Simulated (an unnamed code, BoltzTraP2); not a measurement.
# Strain and the band edges of LiBiSe2 (invented, alpha-NaFeO2 type)

What does a small strain do to the gap and valleys of LiBiSe2 (invented, alpha-NaFeO2 type)? The cell was relaxed beforehand at this level; its volume lies 4.8 % under that of the starting entry.

Calculated with the unnamed code; DFT LDA, scalar-relativistic, plane waves, PAW.

## (1) The starting structure

It takes space group R-3m (No. 166, trigonal). Conventional cell: a = 4.041 Å, b = 4.041 Å, c = 19.206 Å, α = 90.00°, β = 90.00°, γ = 120.00°. Li has 6 Se at 2.75 Å nearest. Nearest to Bi lie 6 Se at 2.91 Å. Se has 3 Li at 2.75 Å and 3 Bi at 2.91 Å nearest. Farther neighbours and most contacts between anions are not listed.

## (2) Tighter thresholds

The runs that follow take small differences, which need a base closer to rest than an ordinary relaxation gives.

The input, input.yaml:

```yaml
crystal:
  lattice:
    - [2.0203456962, 1.1664471315, 6.4018392573]
    - [-2.0203456962, 1.1664471315, 6.4018392573]
    - [0.0, -2.3328942631, 6.4018392573]
  atoms:
    - { symbol: Li, position: [1.0, 0.0, 0.0] }
    - { symbol: Bi, position: [0.5, 0.5, 0.5] }
    - { symbol: Se, position: [0.2571222351, 0.2571222351, 0.2571222351] }
    - { symbol: Se, position: [0.7428777649, 0.7428777649, 0.7428777649] }
kpoints:
  mp_grid: { grid: [9, 9, 9] }
hamiltonian:
  xc: lda
scf:
  occupations: { method: fixed }
output:
  forces: true
  stress: true
  eigenvalues: true
relax:
  adjacent_minimum: "off"
  f_tol: 0.001
  max_steps: 60
  cell: { stress_tol: 0.01 }
```

On the command line:

```sh
> dft run input.yaml --threads 2 --pin off --max-ram 5120MiB --backend cpu --events-out ev --progress --plain --runs-dir out
```

Numbers of over 12 decimals in the logs are rounded to 6 here.

Log:

```text
[...]
cell:  # Å, volume = 90.5205 Å³
    - [2.020346, 1.166447, 6.401839]
    - [-2.020346, 1.166447, 6.401839]
    - [0.0, -2.332894, 6.401839]
  atoms:
    - { symbol: Li, position: [1.0, 0.0, 5.551115123125783e-17] }
    - { symbol: Bi, position: [0.500000, 0.500000, 0.5] }
    - { symbol: Se, position: [0.2571222351, 0.2571222351, 0.2571222351] }
    - { symbol: Se, position: [0.742878, 0.742878, 0.7428777649] }
[key lines of the parts left out:]
SCF converged after 5 iterations
Free energy (F): -23056.958730 eV
Fermi energy:    8.467183 eV
P = ⅓ Tr σ = 0.0013 GPa (0.013 kbar)
```

It took 4.9 s on 2 threads of AMD EPYC 9R45, shared host; peak memory 0.55 GiB; 9.4 s of CPU time.

Little changed from the start: no atom moved by 0.005 Å and no cell edge by 0.1 %.

Numbers from this step:

```yaml
free_energy: -23056.9587 eV
pressure: 0.001291 GPa
energy_per_atom: -5764.2397 eV
volume_per_atom: 22.63 Å³
vbm_k: 0.4444, 0.4444, 0.4444
cbm_k: 0.4444, 0.4444, 0.4444
gap_on_the_ground_state_mesh: 0.8769 eV
direct_gap_on_the_ground_state_mesh: 0.8769 eV
```

## (3) Curvature at the band edges

The curvature is taken from levels at small steps around each extremum, in 13 directions and at two step lengths.

input.yaml, the sections that differ from step 2:

```yaml
scf:
  occupations: { method: gaussian, width: 0.01 }
  n_extra_bands: 10
output:
  eigenvalues: true
  eigenstates:
    kpoints:
      - [-0.5, -0.5, -0.5]
      - [-0.497427616, -0.502572384, -0.5]
      - [-0.498514833, -0.498514833, -0.502970333]
      - [-0.491848925, -0.491848925, -0.491848925]
      - [-0.497130878, -0.500768779, -0.502100343]
      - [-0.499231221, -0.502869122, -0.497899657]
      - [-0.492417369, -0.49605527, -0.49423632]
      - [-0.50394473, -0.507582631, -0.50576368]
      [... 257 more points cut here ...]
checkpoint:
  read: start.run
  write: ck
  compress: false
  write_wavefunctions: false
  write_every: 100000
# crystal, kpoints, hamiltonian: as in step 2
# relax: removed
```

Log:

```text
[...]
Crystal: 4 atoms, lattice volume = 90.520 Å³
Basis set: ecut = 420 eV, 1761 PW (Γ), FFT grids on a1−a3, a2−a3, a3
Bands: 35, of which v1, the nominal top of the filled ones, is band 25 counted from 1 (24 counted from 0)
Symmetry: 12 space group operations
[...]
k-points: 85 of 729
[...]
--- Band table (eV; the first three rows and the last of 85) ---
  k-point 0: bands = [... 21 lower, 6.9863, 6.9883, 7.3049, 7.3049, 9.6906, 10.4277, 10.4277, 14.3299, ... 6 higher]
  k-point 1: bands = [... 21 lower, 6.7238, 7.2361, 7.2723, 7.8474, 10.0284, 10.5078, 10.7195, 14.6368, ... 6 higher]
  k-point 2: bands = [... 21 lower, 6.2360, 7.0197, 7.0502, 7.9332, 10.3448, 11.0535, 11.2891, 13.8763, ... 6 higher]
  k-point 84: bands = [... 21 lower, 6.4664, 6.9204, 7.5848, 8.2705, 10.0120, 10.7342, 10.8489, 13.5021, ... 6 higher]
[key lines of the parts left out:]
SCF converged after 6 iterations
Free energy (F): -23056.958730 eV
Fermi energy:    8.905653 eV
```

It took 6.6 s on 2 threads; peak memory 0.69 GiB; 13 s of CPU time.

This step gave:

```yaml
gap: 0.8088 eV
least_direct_gap_at_the_extrema: 0.8088 eV
```

Principal masses from central differences at 0.008 and 0.03 1/Å; none where several bands meet, where no mass tensor could be fitted or where the gap at the point is too small for a parabola. Band extrema:

```csv
band,point,k1,k2,k3,valleys in the zone,degeneracy,E - E_VBM (eV),direct gap there (eV),m1 (m_e),m2 (m_e),m3 (m_e),DOS mass of one valley (m_e),conductivity mass (m_e),non-parabolicity (1/eV)
conduction,T,-0.5,-0.5,-0.5,1,1,0.8088,0.8088,0.13,0.13,0.467,0.199,0.171,-
conduction,F,0,-0.5,-0.5,3,1,1.196,2.214,0.146,0.147,3.59,0.425,0.215,-
conduction,"(0.03,0.21,0.21)",0.0262,0.2121,0.2121,6,1,1.238,1.844,0.171,0.3,0.93,0.363,0.293,-
valence,T,-0.5,-0.5,-0.5,1,1,0,0.8088,0.243,1.35,1.35,0.761,0.536,-
valence,Γ-S_0 0.53,0,0.1809,-0.1809,6,1,-0.259,2.259,0.182,0.482,1.27,0.481,0.359,-
```

The refined gap is 0.809 eV, 68 meV under the value on the ground-state mesh, which misses an extremum. Spin–orbit coupling is left out, and with these heavy atoms it can move the edges and change the masses.

## (4) Strained cell: uniform, +0.5 %

Uniform scaling of the cell gives the volume potentials and the stiffness against it.

The cell differs from the one that the last finished run ended in (a 6.814 → 6.848 Å, b 6.814 → 6.848 Å, c 6.814 → 6.848 Å).

The input, input.yaml:

```yaml
crystal:
  lattice:
    - [2.0304474247, 1.1722793672, 6.4338484536]
    - [-2.0304474247, 1.1722793672, 6.4338484536]
    - [0.0, -2.3445587344, 6.4338484536]
  atoms:
    - { symbol: Li, position: [1.0, 0.0, 0.0] }
    - { symbol: Bi, position: [0.5, 0.5, 0.5] }
    - { symbol: Se, position: [0.2571222351, 0.2571222351, 0.2571222351] }
    - { symbol: Se, position: [0.7428777649, 0.7428777649, 0.7428777649] }
kpoints:
  mp_grid: { grid: [6, 6, 6] }
hamiltonian:
  xc: lda
scf:
  occupations: { method: gaussian, width: 0.01 }
  n_extra_bands: 7
output:
  forces: true
  stress: true
  eigenvalues: true
  eigenstates:
    kpoints:
      - [0.5, 0.5, 0.5]
      - [0.0, 0.5, 0.5]
      - [0.5, 0.0, 0.5]
      - [0.5, 0.5, 0.0]
      - [-0.026183712, -0.21207955, -0.21207955]
      - [-0.21207955, -0.026183712, -0.21207955]
      - [-0.21207955, -0.21207955, -0.026183712]
      - [0.5, 0.5, 0.5]
  write_potential: true
  volumetric_format: npy
relax:
  adjacent_minimum: "off"
  f_tol: 0.002
  max_steps: 30
```

Log:

```text
[...]
--- Relaxed structure (3 steps of the walk, 2 accepted, 0 SCFs on fresh bases) ---
  F+E_penalty+E_count = -23056.94901709 eV   max|allowed force component| = 1.516e-3 eV/Å
  atoms:
    - { symbol: Li, position: [1.0, 5.551115123125783e-17, 0.0] }
    - { symbol: Bi, position: [0.500000, 0.500000, 0.500000] }
    - { symbol: Se, position: [0.256590, 0.256590, 0.256590] }
    - { symbol: Se, position: [0.743410, 0.743410, 0.743410] }
[key lines of the parts left out:]
SCF converged after 6 iterations
Free energy (F): -23056.949017 eV
Fermi energy:    8.662916 eV
P = ⅓ Tr σ = -0.6913 GPa (-6.913 kbar)
```

Run time: 3.2 s. Hardware: 2 threads; peak memory 0.48 GiB.

The steps of the relaxation:

```csv
step,energy less that of the first step (eV),largest force component (eV/Å)
1,0.0000,0.0717
2,0.0024,0.1470
3,-0.0008,0.0015
```

Relaxation step 2 was tried and not accepted.

The run keeps the 12 symmetry operations that it works with, so distortions that break them were not tested.

The atoms that moved most (Å):

```csv
atom,dx,dy,dz,length
Se4,0.000,0.000,0.010,0.010
Se3,0.000,0.000,-0.010,0.010
```

Final coordinates:

```xyz
4
Lattice="2.0304 1.1723 6.4338 -2.0304 1.1723 6.4338 0.0000 -2.3446 6.4338" Properties=species:S:1:pos:R:3 pbc="T T T"
Li    2.0304    1.1723    6.4338
Bi    0.0000    0.0000    9.6508
Se    0.0000    0.0000    4.9526
Se    0.0000    0.0000   14.3490
```

From the run's Fermi level; bands 1 to 25 are filled. Levels at the listed points:

| k1 | k2 | k3 | band 23 (eV) | band 24 (eV) | band 25 (eV) | band 26 (eV) | band 27 (eV) | band 28 (eV) |
| --- | --- | --- | --- | --- | --- | --- | --- | --- |
| 0.5 | 0.5 | 0.5 | -1.343 | -1.343 | -0.4109 | 0.4109 | 1.769 | 1.769 |
| 0 | 0.5 | 0.5 | -2.806 | -1.427 | -1.365 | 0.8512 | 1.9 | 2.34 |
| 0.5 | 0 | 0.5 | -2.806 | -1.427 | -1.365 | 0.8512 | 1.9 | 2.34 |
| 0.5 | 0.5 | 0 | -2.806 | -1.427 | -1.365 | 0.8512 | 1.9 | 2.34 |
| -0.0262 | -0.2121 | -0.2121 | -1.484 | -1.463 | -0.9745 | 0.8545 | 2.213 | 2.359 |
| -0.2121 | -0.0262 | -0.2121 | -1.484 | -1.463 | -0.9745 | 0.8545 | 2.213 | 2.359 |
| -0.2121 | -0.2121 | -0.0262 | -1.484 | -1.463 | -0.9745 | 0.8545 | 2.213 | 2.359 |
| 0.5 | 0.5 | 0.5 | -1.343 | -1.343 | -0.4109 | 0.4109 | 1.769 | 1.769 |

The pressure is -0.69 GPa.

From the first step to the last the energy fell by 0.001 eV, and the largest move was 0.010 Å (Se4 and 1 other atom alike).

## (5) Strained cell: uniform, -0.5 %

The same strain reversed: the difference of the two runs gives the linear term.

The cell differs from the one that the last finished run ended in (a 6.848 → 6.780 Å, b 6.848 → 6.780 Å, c 6.848 → 6.780 Å).

Edit input.yaml of step 4 so:

```diff
@@ -2,5 +2,5 @@
   lattice:
-    - [2.0304474247, 1.1722793672, 6.4338484536]
-    - [-2.0304474247, 1.1722793672, 6.4338484536]
-    - [0.0, -2.3445587344, 6.4338484536]
+    - [2.0102439677, 1.1606148959, 6.369830061]
+    - [-2.0102439677, 1.1606148959, 6.369830061]
+    - [0.0, -2.3212297918, 6.369830061]
   atoms:
```

Log:

```text
[...]
Crystal: 4 atoms, lattice volume = 89.169 Å³
Basis set: ecut = 420 eV, 1761 PW (Γ), FFT grids on a1−a2, a2, −a2+a3
Bands: 32, of which v1, the nominal top of the filled ones, is band 25 counted from 1 (24 counted from 0)
Symmetry: 12 space group operations
[...]
k-points: 32 of 216
[...]
--- Relaxed structure (4 steps of the walk, 3 accepted, 0 SCFs on fresh bases) ---
  F+E_penalty+E_count = -23056.94931137 eV   max|allowed force component| = 4.611e-5 eV/Å
  atoms:
    - { symbol: Li, position: [1.000000, -1.1102230246251565e-16, 0.0] }
    - { symbol: Bi, position: [0.500000, 0.500000, 0.500000] }
    - { symbol: Se, position: [0.257866, 0.257866, 0.257866] }
    - { symbol: Se, position: [0.742134, 0.742134, 0.742134] }
[key lines of the parts left out:]
SCF converged after 6 iterations
Free energy (F): -23056.949311 eV
Fermi energy:    9.183093 eV
P = ⅓ Tr σ = 0.6917 GPa (6.917 kbar)
```

The job ended after 4 s (2 threads; peak memory 0.47 GiB; 7.5 s of CPU time).

Relaxation path:

```csv
step,energy less that of the first step (eV),largest force component (eV/Å)
1,0.0000,0.1044
2,0.0056,0.2253
3,-0.0015,0.0037
4,-0.0015,0.0000
```

Relaxation step 2 was tried and not accepted.

Forces are held to the 12 operations that the run works with; a distortion that breaks them can't arise in this run.

The atoms that moved most (Å):

```csv
atom,dx,dy,dz,length
Se4,0.000,0.000,-0.014,0.014
Se3,0.000,0.000,0.014,0.014
```

The relaxed structure:

```xyz
4
Lattice="2.0102 1.1606 6.3698 -2.0102 1.1606 6.3698 0.0000 -2.3212 6.3698" Properties=species:S:1:pos:R:3 pbc="T T T"
Li    2.0102    1.1606    6.3698
Bi    0.0000    0.0000    9.5547
Se    0.0000    0.0000    4.9277
Se    0.0000    0.0000   14.1818
```

From the run's Fermi level; bands 1 to 25 are filled. Levels at the listed points:

```csv
k1,k2,k3,band 23 (eV),band 24 (eV),band 25 (eV),band 26 (eV),band 27 (eV),band 28 (eV)
0.5,0.5,0.5,-1.444,-1.444,-0.3938,0.3938,1.709,1.709
0,0.5,0.5,-3.006,-1.535,-1.484,0.7136,1.749,2.228
0.5,0,0.5,-3.006,-1.535,-1.484,0.7136,1.749,2.228
0.5,0.5,0,-3.006,-1.535,-1.484,0.7136,1.749,2.228
-0.0262,-0.2121,-0.2121,-1.607,-1.59,-1.05,0.8017,2.147,2.327
-0.2121,-0.0262,-0.2121,-1.607,-1.59,-1.05,0.8017,2.147,2.327
-0.2121,-0.2121,-0.0262,-1.607,-1.59,-1.05,0.8017,2.147,2.327
0.5,0.5,0.5,-1.444,-1.444,-0.3938,0.3938,1.709,1.709
```

The pressure is 0.69 GPa.

## (6) Strained cell: along x, +0.5 %

A stretch along x gives the potentials and stresses for that axis.

The cell differs from the one that the last finished run ended in (a 6.780 → 6.817 Å, b 6.780 → 6.817 Å, c 6.780 → 6.814 Å).

Edit input.yaml of step 5 so:

```diff
@@ -2,5 +2,5 @@
   lattice:
-    - [2.0102439677, 1.1606148959, 6.369830061]
-    - [-2.0102439677, 1.1606148959, 6.369830061]
-    - [0.0, -2.3212297918, 6.369830061]
+    - [2.0304474247, 1.1664471315, 6.4018392573]
+    - [-2.0304474247, 1.1664471315, 6.4018392573]
+    - [0.0, -2.3328942631, 6.4018392573]
   atoms:
```

Log:

```text
[...]
Crystal: 4 atoms, lattice volume = 90.973 Å³
Basis set: ecut = 420 eV, 1769 PW (Γ), FFT grids on a1−a2, a2, −a2+a3
Bands: 32, of which v1, the nominal top of the filled ones, is band 25 counted from 1 (24 counted from 0)
Symmetry: 4 space group operations
[...]
k-points: 68 of 216
[...]
--- Relaxed structure (3 steps of the walk, 2 accepted, 0 SCFs on fresh bases) ---
  F+E_penalty+E_count = -23056.95148453 eV   max|allowed force component| = 4.353e-4 eV/Å
  atoms:
    - { symbol: Li, position: [1.000000, 0.0, -5.551115123125783e-17] }
    - { symbol: Bi, position: [0.500000, 0.500000, 0.500000] }
    - { symbol: Se, position: [0.256531, 0.256531, 0.258105] }
    - { symbol: Se, position: [0.743469, 0.743469, 0.741895] }
[key lines of the parts left out:]
SCF converged after 6 iterations
Free energy (F): -23056.951485 eV
Fermi energy:    8.828162 eV
P = ⅓ Tr σ = -0.2650 GPa (-2.650 kbar)
```

It took 5.9 s on 2 threads; peak memory 0.54 GiB.

Hardly anything moved in the relaxation; the energy changed by under 0.2 meV an atom.

From the run's Fermi level; bands 1 to 25 are filled. Levels at the listed points:

```
     k1       k2       k3  band 23 (eV)  band 24 (eV)  band 25 (eV)  band 26 (eV)  band 27 (eV)  band 28 (eV)
    0.5      0.5      0.5        -1.384         -1.37       -0.4001        0.4001         1.739         1.758
      0      0.5      0.5        -2.862        -1.448        -1.387        0.8267         1.867         2.325
    0.5        0      0.5        -2.862        -1.448        -1.387        0.8267         1.867         2.325
    0.5      0.5        0        -2.876        -1.475        -1.397        0.7905          1.83         2.309
-0.0262  -0.2121  -0.2121        -1.521        -1.483       -0.9931        0.8464         2.194         2.341
-0.2121  -0.0262  -0.2121        -1.521        -1.483       -0.9931        0.8464         2.194         2.341
-0.2121  -0.2121  -0.0262        -1.535        -1.502        -1.002        0.8212         2.183         2.363
    0.5      0.5      0.5        -1.384         -1.37       -0.4001        0.4001         1.739         1.758
```

## (7) Strained cell: along x, -0.5 %

The same strain reversed: the difference of the two runs gives the linear term.

The cell differs from the one that the last finished run ended in (γ 34.7 → 34.3°; other edges change by under 0.2 %).

Edit input.yaml of step 6 so:

```diff
@@ -2,4 +2,4 @@
   lattice:
-    - [2.0304474247, 1.1664471315, 6.4018392573]
-    - [-2.0304474247, 1.1664471315, 6.4018392573]
+    - [2.0102439677, 1.1664471315, 6.4018392573]
+    - [-2.0102439677, 1.1664471315, 6.4018392573]
     - [0.0, -2.3328942631, 6.4018392573]
```

Log:

```text
[...]
Crystal: 4 atoms, lattice volume = 90.068 Å³
Basis set: ecut = 420 eV, 1761 PW (Γ), FFT grids on a1−a2, a2, −a2+a3
Bands: 32, of which v1, the nominal top of the filled ones, is band 25 counted from 1 (24 counted from 0)
Symmetry: 4 space group operations
[...]
k-points: 68 of 216
[...]
--- Relaxed structure (3 steps of the walk, 2 accepted, 0 SCFs on fresh bases) ---
  F+E_penalty+E_count = -23056.95143018 eV   max|allowed force component| = 8.424e-4 eV/Å
  atoms:
    - { symbol: Li, position: [1.0, 0.0, -5.551115123125783e-17] }
    - { symbol: Bi, position: [0.500000, 0.500000, 0.500000] }
    - { symbol: Se, position: [0.257908, 0.257908, 0.256402] }
    - { symbol: Se, position: [0.742092, 0.742092, 0.743598] }
[key lines of the parts left out:]
SCF converged after 6 iterations
Free energy (F): -23056.951430 eV
Fermi energy:    9.012203 eV
P = ⅓ Tr σ = 0.2195 GPa (2.195 kbar)
```

Wall time 5.9 s (2 threads); peak memory 0.53 GiB; 11 s of CPU time.

Step by step:

```
step  energy less that of the first step (eV)  largest force component (eV/Å)
   1                                   0.0000                          0.0384
   2                                   0.0008                          0.0812
   3                                  -0.0003                          0.0008
```

Relaxation step 2 was tried and not accepted.

The run keeps the 4 symmetry operations that it works with, so distortions that break them were not tested.

The relaxed structure:

```xyz
4
Lattice="2.0102 1.1664 6.4018 -2.0102 1.1664 6.4018 0.0000 -2.3329 6.4018" Properties=species:S:1:pos:R:3 pbc="T T T"
Li    2.0102    1.1664    6.4018
Bi    0.0000    0.0000    9.6028
Se    0.0000    0.0035    4.9436
Se    0.0000   -0.0035   14.2619
```

From the run's Fermi level; bands 1 to 25 are filled. Levels at the listed points:

```
     k1       k2       k3  band 23 (eV)  band 24 (eV)  band 25 (eV)  band 26 (eV)  band 27 (eV)  band 28 (eV)
    0.5      0.5      0.5        -1.415        -1.401       -0.4049        0.4049         1.721         1.741
      0      0.5      0.5        -2.948        -1.512         -1.46        0.7403         1.784         2.244
    0.5        0      0.5        -2.948        -1.512         -1.46        0.7403         1.784         2.244
    0.5      0.5        0        -2.934        -1.484        -1.451        0.7759         1.822         2.261
-0.0262  -0.2121  -0.2121        -1.579        -1.557        -1.031        0.8111         2.163         2.351
-0.2121  -0.0262  -0.2121        -1.579        -1.557        -1.031        0.8111         2.163         2.351
-0.2121  -0.2121  -0.0262        -1.552        -1.549        -1.022        0.8366         2.179         2.324
    0.5      0.5      0.5        -1.415        -1.401       -0.4049        0.4049         1.721         1.741
```

First to last step the energy falls by 0.000 eV; the largest move, 0.006 Å, is that of Se4 and 1 other atom alike.

(Part 1 of 2 ends here.)

[Launcher and loader lines and one remark on files are left out of these logs.]

[Logs are printed without paths, hosts, clocks, repeated set-up lines and the standing remarks that a program may print on its own settings, such as how far it seeks lower states.]

[Hosts, paths, dates, database ids (printed as entryN), source tags and the programs' standing remarks are cut or masked in the printed files.]
